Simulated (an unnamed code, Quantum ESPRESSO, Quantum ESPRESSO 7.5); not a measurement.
# Charging honeycomb AlAs, 1 layer

How does the Fermi level of honeycomb AlAs, 1 layer move as charge is added against a counter-electrode?

Calculated with Quantum ESPRESSO 7.5; plane-wave DFT, PBE, GBRV ultrasoft pseudopotentials (geometry by the unnamed code with PAW datasets; geometry under PBE).

## (1) Starting point

The cell holds 2 atoms: 1 As and 1 Al. Cell: a = 4.070 Å, b = 4.070 Å, c = 16.500 Å, α = 90.0°, β = 90.0°, γ = 120.0°. It derives from AlAs. Vacuum lies along c.

This sheet is a model structure: its symmetry is held, and its stability is not tested here.

## (2) Geometry from the unnamed code

A relaxation in the unnamed code fixes the structure of this slab for the runs on it.

File input.yaml:

```yaml
crystal:
  lattice:
    - [4.07, 0.0, 0.0]
    - [-2.035, 3.5247233934, 0.0]
    - [0.0, 0.0, 16.5]
  atoms:
    - { symbol: As, position: [0.6666666667, 0.3333333333, 0.4848484848] }
    - { symbol: Al, position: [0.3333333333, 0.6666666667, 0.5151515152] }
kpoints:
  mp_grid: { grid: [12, 12, 1] }
hamiltonian:
  xc: pbe
scf:
  occupations: { method: fermi_dirac, width: 0.05 }
  convergence: { dr2_threshold: 1.0e-08 }
efield:
  axis: 3
  dipole_correction: true
  ramp_position: 0.97
  ramp_width: 0.04
relax:
  f_tol: 0.01
  cell: { fix: [c, alpha, beta] }
output:
  write_potential: true
  write_density: true
  volumetric_format: npy
```

On the command line:

```
dft run input.yaml --threads 4 --pin off --max-ram 8192MiB --backend cpu --events-out ev --progress --plain --runs-dir out
```

Numbers of over 12 decimals in the logs are rounded to 6 here.

The log of the run:

```text
Warning: relax.cell: scf.convergence.dr2_threshold = 1e-8 eV is looser than the 2e-10 eV advised for a relaxation that steers and ends on the stress (1e-10 eV for each atom of the cell: 2). What an SCF threshold leaves in a stress goes as its square root, and in the free energy as the threshold itself, and one threshold admits the most on a small cell: [figures from the program's tests cut] Set scf.convergence.dr2_threshold to 2e-10 eV or tighter. The threshold is an SCF's pass mark: one that does not reach it within its budget of iterations ends unconverged, or closes short of it on a stop that the run arms, and scf.convergence.dr2_threshold's page says what that costs each kind of run
Engine: dft, aarch64-unknown-linux-gnu
Pseudopotentials: kind: paw
Pseudopotential: As, paw, valence charge 15, recommended cutoff 420 eV (normal), As.paw
Pseudopotential: Al, paw, valence charge 3, recommended cutoff 420 eV (normal), Al.paw
Functional definition: PBE
  parameter kappa = 0.804
  parameter beta = 0.066725
  exchange = pbe_x(kappa = kappa, mu = beta*pi^2/3)
  correlation = pbe_c(beta = beta)
Crystal: 2 atoms, lattice volume = 236.703 Å³
Basis set: ecut = 420 eV, 4603 PW (Γ), exchange–correlation on 60×60×240 points (8 copies of the dense FFT grid, shifted against one another)
Bands: 13, of which v1, the nominal top of the filled ones, is band 9 counted from 1 (8 counted from 0)
Symmetry: 6 space group operations
Space group: P3m1 (ITA 156), of the structure as read, at distance tolerance 6.2e-5 Å
k-points: 19 of 144 (time reversal used)
Non-local potential: As, projectors of the file, l = 0: 2, l = 1: 2, l = 2: 3, l = 3: 1
Non-local potential: Al, projectors of the file, l = 0: 2, l = 1: 2, l = 2: 1
PAW form: soft (Blöchl's): semilocal exchange-correlation on the pseudo side does not see the compensation charge
PAW one-centre angular grid: As, 590 points (default); XC on 64 Gauss nodes
PAW one-centre angular grid: Al, 110 points (default); XC on 64 Gauss nodes
Initial density: superposition of atomic densities (neutral atoms: chi_scale 0, normalization atom), corrected by the library's trained network
Initial wavefunctions: pseudopotential atomic-orbital guess
Functional: x = pbe(κ = 0.804, μ = 0.219515), c = pbe(β = 0.066725)
SCF iter   1: F=—  HF=-5393.600605 eV  |F-HF|=—  |Δ(HF+E_count)|=         —  Δρ=1.87e-3  dr2=1.40e-2  ethr=1.77e-3  p=0.065 e·Å  D=4.96e-2 V/Å  ΔV_dip=-0.82 eV  dr2_dipole=6.82e-5  V_vac-E_F(+/−)=3.74/4.56 eV  ⟨swp⟩=6.8  Hψ=1721  notcnv=0
efield: sawtooth ramp at fractional position 0.9700 (set: `efield.ramp_position`, or a place that a band, a saddle search or an elastic batch's reference lends), width 0.0400; the density the first Hamiltonian is built on has a dipole p = 0.065 e·Å; the dipole correction subtracts the counter field D = 4.96e-2 V/Å, which shifts the + side's vacuum level by -0.82 eV against the − side's; the planar-averaged density in the ramp window peaks in size at 4.0e-5 e/Å³
preconditioner: auto → none  [insulator: Δε(μ)=1.685 eV  Ē_g=8.493 eV  σ=0.050 eV  W_gap=1.00  n_scr=8 (ndim 8)  ℏωp=6.8 eV  f_vac=0.707  D(μ)=0.00/eV (n_scr^D=0)  ε∞_Penn≈1.6]
SCF iter   2: F=—  HF=-5393.602745 eV  |F-HF|=—  |Δ(HF+E_count)|=   2.14e-3  Δρ=8.48e-4  dr2=4.63e-3  ethr=7.77e-5  p=0.058 e·Å  D=4.45e-2 V/Å  ΔV_dip=-0.73 eV  dr2_dipole=8.37e-4  V_vac-E_F(+/−)=3.91/4.64 eV  ⟨swp⟩=2.7  Hψ=541  notcnv=0
SCF iter   3: F=—  HF=-5393.603771 eV  |F-HF|=—  |Δ(HF+E_count)|=   1.03e-3  Δρ=5.48e-4  dr2=4.30e-3  ethr=2.57e-5  p=0.078 e·Å  D=5.98e-2 V/Å  ΔV_dip=-0.99 eV  dr2_dipole=8.51e-4  V_vac-E_F(+/−)=3.78/4.77 eV  ⟨swp⟩=2.5  Hψ=391  notcnv=0
SCF iter   4: F=—  HF=-5393.603159 eV  |F-HF|=—  |Δ(HF+E_count)|=   6.12e-4  Δρ=1.87e-4  dr2=8.23e-5  ethr=2.39e-5  p=0.069 e·Å  D=5.24e-2 V/Å  ΔV_dip=-0.86 eV  dr2_dipole=3.44e-6  V_vac-E_F(+/−)=3.87/4.73 eV  ⟨swp⟩=2.1  Hψ=358  notcnv=0
SCF iter   5: F=—  HF=-5393.603290 eV  |F-HF|=—  |Δ(HF+E_count)|=   1.31e-4  Δρ=5.50e-5  dr2=5.28e-6  ethr=4.57e-7  p=0.069 e·Å  D=5.29e-2 V/Å  ΔV_dip=-0.87 eV  dr2_dipole=5.37e-8  V_vac-E_F(+/−)=3.87/4.74 eV  ⟨swp⟩=2.2  Hψ=392  notcnv=0
SCF iter   6: F=—  HF=-5393.603310 eV  |F-HF|=—  |Δ(HF+E_count)|=   2.06e-5  Δρ=6.08e-6  dr2=1.12e-7  ethr=2.94e-8  p=0.069 e·Å  D=5.31e-2 V/Å  ΔV_dip=-0.88 eV  dr2_dipole=3.55e-9  V_vac-E_F(+/−)=3.87/4.74 eV  ⟨swp⟩=2.1  Hψ=366  notcnv=0
SCF iter   7: F=-5393.603310 eV  HF=-5393.603310 eV  |F-HF|=3.47e-10  |Δ(HF+E_count)|=   6.30e-8  Δρ=1.39e-6  dr2=5.61e-9  ethr=5.56e-11  p=0.069 e·Å  D=5.31e-2 V/Å  ΔV_dip=-0.88 eV  dr2_dipole=3.26e-10  V_vac-E_F(+/−)=3.87/4.74 eV  ⟨swp⟩=7.1  Hψ=1521  notcnv=0
SCF 1 converged in 7 iterations: F = -5393.603310 eV  dr2 = 5.61e-9
  greatest PAW one-centre occupation: 0.999 electrons in one spin orbital (limit 2), on the As atom at site 0 (counted from 0), in its partial waves of l = 2
relax step   1: F+E_penalty+E_count = -5393.60331032 eV  Δ(F+E_penalty+E_count) = +0.000e0 eV  max|allowed force component| = 1.097e-1 eV/Å  Δτ_max = 0.0000 Å  P = -0.184 GPa  Ω = 236.703 Å³  fix = [c, alpha, beta]  reactions: c -0.037 GPa  (7 SCF iters, accepted)
Crystal: 2 atoms, lattice volume = 235.647 Å³
Basis set: ecut = 420 eV, 4579 PW (Γ), exchange–correlation on 60×60×240 points (8 copies of the dense FFT grid, shifted against one another)
Initial density: handed on by an earlier stage of this run
Initial wavefunctions: those handed on with the density
iter 1 solved again at ethr=1.58e-6 eV; its pass at ethr=3.10e-3 eV (dr2=2.85e-4 eV) is discarded
SCF iter   1: F=—  HF=-5393.606534 eV  |F-HF|=—  |Δ(HF+E_count)|=         —  Δρ=2.70e-4  dr2=2.63e-4  ethr=1.58e-6  p=0.069 e·Å  D=5.31e-2 V/Å  ΔV_dip=-0.88 eV  dr2_dipole=1.42e-5  V_vac-E_F(+/−)=3.87/4.75 eV  ⟨swp⟩=3.0  Hψ=1865  notcnv=0
efield: sawtooth ramp at fractional position 0.9700 (set: `efield.ramp_position`, or a place that a band, a saddle search or an elastic batch's reference lends), width 0.0400; the density the first Hamiltonian is built on has a dipole p = 0.069 e·Å; the dipole correction subtracts the counter field D = 5.31e-2 V/Å, which shifts the + side's vacuum level by -0.88 eV against the − side's; the planar-averaged density in the ramp window peaks in size at 1.3e-7 e/Å³
preconditioner: auto → none  [insulator: Δε(μ)=1.724 eV  Ē_g=8.610 eV  σ=0.050 eV  W_gap=1.00  n_scr=8 (ndim 8)  ℏωp=6.8 eV  f_vac=0.706  D(μ)=0.00/eV (n_scr^D=0)  ε∞_Penn≈1.6]
[...]
iter 1 solved again at ethr=2.22e-6 eV; its pass at ethr=3.10e-3 eV (dr2=4.00e-4 eV) is discarded
SCF iter   1: F=—  HF=-5393.607727 eV  |F-HF|=—  |Δ(HF+E_count)|=         —  Δρ=2.90e-4  dr2=3.80e-4  ethr=2.22e-6  p=0.067 e·Å  D=5.12e-2 V/Å  ΔV_dip=-0.85 eV  dr2_dipole=5.01e-5  V_vac-E_F(+/−)=3.88/4.73 eV  ⟨swp⟩=2.4  Hψ=1752  notcnv=0
efield: sawtooth ramp at fractional position 0.9700 (set: `efield.ramp_position`, or a place that a band, a saddle search or an elastic batch's reference lends), width 0.0400; the density the first Hamiltonian is built on has a dipole p = 0.067 e·Å; the dipole correction subtracts the counter field D = 5.12e-2 V/Å, which shifts the + side's vacuum level by -0.85 eV against the − side's; the planar-averaged density in the ramp window peaks in size at 1.6e-7 e/Å³
preconditioner: auto → none  [insulator: Δε(μ)=1.712 eV  Ē_g=8.647 eV  σ=0.050 eV  W_gap=1.00  n_scr=8 (ndim 8)  ℏωp=6.8 eV  f_vac=0.707  D(μ)=0.00/eV (n_scr^D=0)  ε∞_Penn≈1.6]
SCF iter   2: F=—  HF=-5393.607699 eV  |F-HF|=—  |Δ(HF+E_count)|=   2.82e-5  Δρ=1.57e-4  dr2=2.32e-4  ethr=2.11e-6  p=0.061 e·Å  D=4.68e-2 V/Å  ΔV_dip=-0.77 eV  dr2_dipole=4.20e-5  V_vac-E_F(+/−)=3.92/4.69 eV  ⟨swp⟩=2.0  Hψ=313  notcnv=0
SCF iter   3: F=—  HF=-5393.607664 eV  |F-HF|=—  |Δ(HF+E_count)|=   3.50e-5  Δρ=9.61e-5  dr2=5.58e-5  ethr=1.29e-6  p=0.064 e·Å  D=4.94e-2 V/Å  ΔV_dip=-0.82 eV  dr2_dipole=1.16e-5  V_vac-E_F(+/−)=3.90/4.71 eV  ⟨swp⟩=2.0  Hψ=288  notcnv=0
SCF iter   4: F=—  HF=-5393.607659 eV  |F-HF|=—  |Δ(HF+E_count)|=   4.40e-6  Δρ=4.73e-5  dr2=7.22e-6  ethr=3.10e-7  p=0.063 e·Å  D=4.87e-2 V/Å  ΔV_dip=-0.80 eV  dr2_dipole=1.01e-6  V_vac-E_F(+/−)=3.91/4.71 eV  ⟨swp⟩=2.0  Hψ=275  notcnv=0
SCF iter   5: F=—  HF=-5393.607663 eV  |F-HF|=—  |Δ(HF+E_count)|=   3.97e-6  Δρ=1.22e-5  dr2=3.78e-7  ethr=4.01e-8  p=0.063 e·Å  D=4.84e-2 V/Å  ΔV_dip=-0.80 eV  dr2_dipole=3.41e-8  V_vac-E_F(+/−)=3.91/4.71 eV  ⟨swp⟩=2.0  Hψ=284  notcnv=0
SCF iter   6: F=-5393.607664 eV  HF=-5393.607664 eV  |F-HF|=6.05e-9  |Δ(HF+E_count)|=   2.32e-7  Δρ=1.90e-6  dr2=7.76e-9  ethr=5.56e-11  p=0.063 e·Å  D=4.83e-2 V/Å  ΔV_dip=-0.80 eV  dr2_dipole=3.35e-10  V_vac-E_F(+/−)=3.91/4.71 eV  ⟨swp⟩=7.5  Hψ=1488  notcnv=0
SCF 3 converged in 6 iterations: F = -5393.607664 eV  dr2 = 7.76e-9
relax step   3: F+E_penalty+E_count = -5393.60766363 eV  Δ(F+E_penalty+E_count) = -1.183e-3 eV  max|allowed force component| = 7.755e-3 eV/Å  Δτ_max = 0.0158 Å  P = +0.002 GPa  Ω = 235.199 Å³  energy of the carried Pulay correction = +5.181e-5 eV  fix = [c, alpha, beta]  reactions: c -0.002 GPa  (6 SCF iters, accepted)
Initial wavefunctions: pseudopotential atomic-orbital guess (no wavefunctions were taken with the density)
iter 1 solved again at ethr=2.46e-7 eV; its pass at ethr=3.10e-3 eV (dr2=4.44e-5 eV) is discarded
SCF iter   1: F=—  HF=-5393.607607 eV  |F-HF|=—  |Δ(HF+E_count)|=         —  Δρ=2.79e-6  dr2=1.09e-8  ethr=2.46e-7  p=0.063 e·Å  D=4.83e-2 V/Å  ΔV_dip=-0.80 eV  dr2_dipole=2.65e-10  V_vac-E_F(+/−)=3.91/4.71 eV  ⟨swp⟩=3.7  Hψ=2448  notcnv=0
efield: sawtooth ramp at fractional position 0.9700 (set: `efield.ramp_position`, or a place that a band, a saddle search or an elastic batch's reference lends), width 0.0400; the density the first Hamiltonian is built on has a dipole p = 0.063 e·Å; the dipole correction subtracts the counter field D = 4.83e-2 V/Å, which shifts the + side's vacuum level by -0.80 eV against the − side's; the planar-averaged density in the ramp window peaks in size at 1.6e-7 e/Å³
eigensolver tolerance schedule: the retry pair's looser diagonalisation over-reported the residual by 4052.38 of it (diagonalisation noise at 0.48 of the residual, at the tolerance the schedule requests for it); recorded, not acted on — ethr = c·dr2/N_el stays at c = 1.0e-1
preconditioner: auto → none  [insulator: Δε(μ)=1.707 eV  Ē_g=8.648 eV  σ=0.050 eV  W_gap=1.00  n_scr=8 (ndim 8)  ℏωp=6.8 eV  f_vac=0.707  D(μ)=0.00/eV (n_scr^D=0)  ε∞_Penn≈1.6]
SCF iter   2: F=—  HF=-5393.607612 eV  |F-HF|=—  |Δ(HF+E_count)|=   5.66e-6  Δρ=1.46e-6  dr2=5.14e-9  ethr=5.56e-11  p=0.063 e·Å  D=4.83e-2 V/Å  ΔV_dip=-0.80 eV  dr2_dipole=4.73e-10  V_vac-E_F(+/−)=3.91/4.71 eV  ⟨swp⟩=9.6  Hψ=1930  notcnv=0
SCF iter   3: F=-5393.607612 eV  HF=-5393.607612 eV  |F-HF|=5.42e-9  |Δ(HF+E_count)|=   5.53e-9  Δρ=8.64e-7  dr2=6.84e-9  ethr=2.86e-11  p=0.063 e·Å  D=4.83e-2 V/Å  ΔV_dip=-0.80 eV  dr2_dipole=1.38e-9  V_vac-E_F(+/−)=3.91/4.71 eV  ⟨swp⟩=6.5  Hψ=1305  notcnv=0
SCF 4 converged in 3 iterations: F = -5393.607612 eV  dr2 = 6.84e-9
relax step   4: F+E_penalty+E_count = -5393.60761217 eV  Δ(F+E_penalty+E_count) = +5.147e-5 eV  max|allowed force component| = 7.789e-3 eV/Å  Δτ_max = 0.0000 Å  P = +0.002 GPa  Ω = 235.199 Å³  fix = [c, alpha, beta]  reactions: c -0.002 GPa  stress off target by 3.44e-3 GPa on what of the cell is left free  SCF on the basis re-selected at this cell (its energy is not comparable with the rows above)  (3 SCF iters)
basis re-selected at this cell: Δ(F+E_penalty+E_count) = +5.147e-5 eV, ΔP = -0.000 GPa vs the last step (what re-selecting the basis moved, of the pressure what is left beyond the Pulay correction that the steps carried, after the strain that the cell walked since its last selection, with what the two solves' SCF thresholds leave and, on support functions, any second-order correction that the steps lacked; it is no m [...]
SCF converged after 3 iterations
Free energy (F): -5393.607612 eV
Harris-Foulkes:  -5393.607612 eV  (|F-HF|=5.42e-9)
Internal energy: -5393.607612 eV  (E = F + TS)
E sigma→0 (E₀):  -5393.607612 eV
Fermi energy:    -2.099312 eV
Dipole field:    D = 0.048259 V/Å  (p = 0.062726 e·Å, saw-weighted, corrected)
Work function:   Φ+ = 3.9120 eV   Φ− = 4.7083 eV
Levels:          The Fermi level and band energies are counted from a zero that moves with the ramp; work functions are not
--- Per-component energies (eV) ---
  E_band       = -429.233367
  E_kinetic    = 124.040307
  E_local      = -6486.321297  (includes V_loc(G=0)·N_el)
  E_nonlocal   = -659.852721
  E_hartree    = 3235.532878
  E_xc         = -117.397666
  E_vxc        = -106.052423  (∫ρ·V_xc dr)
  E_paw        = -2302.837315  (= ΣΔE_a)
  E_vpaw       = 227.896057  (= ΣTr[D̂ρ^β])
  E_aug_tail   = 0.000006  (compensation charges beyond the density's cutoff)
  E_efield     = 0.001514  (sawtooth field / dipole correction)
  E_vefield    = -0.011355  (∫n·V_field dr)
  E_ewald      = 813.226682
  E_smearing   = -0.000000  (= −TS)
  E_closure    = -0.000000  (closes the sum)
  Σ components = -5393.607612   (vs F -5393.607612, Δ=0.00e0)
--- Forces (eV/Å), atoms counted from 1 ---
  atom   1  As    -0.00000000     0.00000000     0.00782073
  atom   2  Al     0.00000000    -0.00000000    -0.00775652
  max |Σ_I F_I| component: 6.42e-5 eV/Å
--- Stress (GPa, compression-positive) ---
        0.003435       0.000000      -0.000000
        0.000000       0.003435      -0.000000
       -0.000000      -0.000000      -0.002287
  P = ⅓ Tr σ = 0.0015 GPa (0.015 kbar)
--- Band table (eV; the first three rows and the last of 19) ---
  k-point 0: bands = [... 5 lower, -13.8377, -5.0191, -3.5532, -3.5532, -1.2758, 0.7337, 1.7474, 1.7474]
  k-point 1: bands = [... 5 lower, -13.7827, -4.9999, -4.0824, -3.6519, -0.8170, 0.8432, 1.6538, 1.9901]
  k-point 2: bands = [... 5 lower, -13.6235, -5.3904, -4.5451, -3.8932, -0.2983, 0.8809, 1.9443, 2.4361]
  k-point 18: bands = [... 5 lower, -12.5702, -7.9019, -6.1767, -2.9832, -0.8294, 2.0426, 3.3007, 3.9688]
--- Relaxed structure (3 steps of the walk, 3 accepted, 1 SCFs on fresh bases) ---
  F+E_penalty+E_count = -5393.60761217 eV   max|allowed force component| = 7.789e-3 eV/Å   (the final SCF, on the basis selected at the relaxed cell)
  cell:  # Å, volume = 235.1986 Å³
    - [4.057048, 0.0, 0]
    - [-2.028524, 3.513506, 0]
    - [0, 0, 16.5]
  atoms:
    - { symbol: As, position: [0.666667, 0.333333, 0.486505] }
    - { symbol: Al, position: [0.333333, 0.666667, 0.513495] }
```

Wall time 5 s (4 threads of Arm Neoverse V2, shared host); peak memory 0.49 GiB.

Step by step:

| step | energy less that of the first step (eV) | largest force component (eV/Å) | pressure (GPa) | volume (Å³) |
| --- | --- | --- | --- | --- |
| 1 | 0.0000 | 0.1097 | -0.18 | 236.70 |
| 2 | -0.0032 | 0.0585 | -0.08 | 235.65 |
| 3 | -0.0044 | 0.0078 | 0.00 | 235.20 |
| 4* | -0.0043 | 0.0078 | 0.00 | 235.20 |

Relaxation steps marked * repeat the geometry before them on a plane-wave basis chosen anew for their cell, so energy and pressure can jump there.

| cell as run | before | after | change |
| --- | --- | --- | --- |
| a (Å) | 4.070 | 4.057 | -0.3 % |
| b (Å) | 4.070 | 4.057 | -0.3 % |

The atoms that moved most (Å, along periodic axes as changes of fractional coordinates times the final cell, across vacuum about the mean position):

| atom | dx | dy | dz | length |
| --- | --- | --- | --- | --- |
| As1 | 0.000 | 0.000 | 0.027 | 0.027 |
| Al2 | 0.000 | 0.000 | -0.027 | 0.027 |

The relaxed structure:

```xyz
2
Lattice="4.0570 0.0000 0.0000 -2.0285 3.5135 0.0000 0.0000 0.0000 16.5000" Properties=species:S:1:pos:R:3
As    2.0285    1.1712    8.0273
Al    0.0000    2.3423    8.4727
```

This step gave:

```
free energy                                                      : -5393.6076 eV
Fermi energy                                                     : -2.099 eV
gap by band count                                                : 1.707 eV
symmetry operations                                              : 6
dipole along the normal                                          : 0.06273 e·Å
vacuum level at the upper face over a Fermi level inside the gap : 3.912 eV
vacuum level at the lower face over a Fermi level inside the gap : 4.708 eV
```

[end of part 1 of 4]

[Logs are printed without paths, hosts, clocks, repeated set-up lines and the standing remarks that a program may print on its own settings, such as how far it seeks lower states.]

[Hosts, paths, dates, database ids (printed as entryN), source tags and the programs' standing remarks are cut or masked in the printed files.]

[Maps of the electrostatic potential energy from the unnamed code leave out the sawtooth potential of an applied field or a dipole correction, so their vacuum need not be flat; planar profiles and work functions include it.]
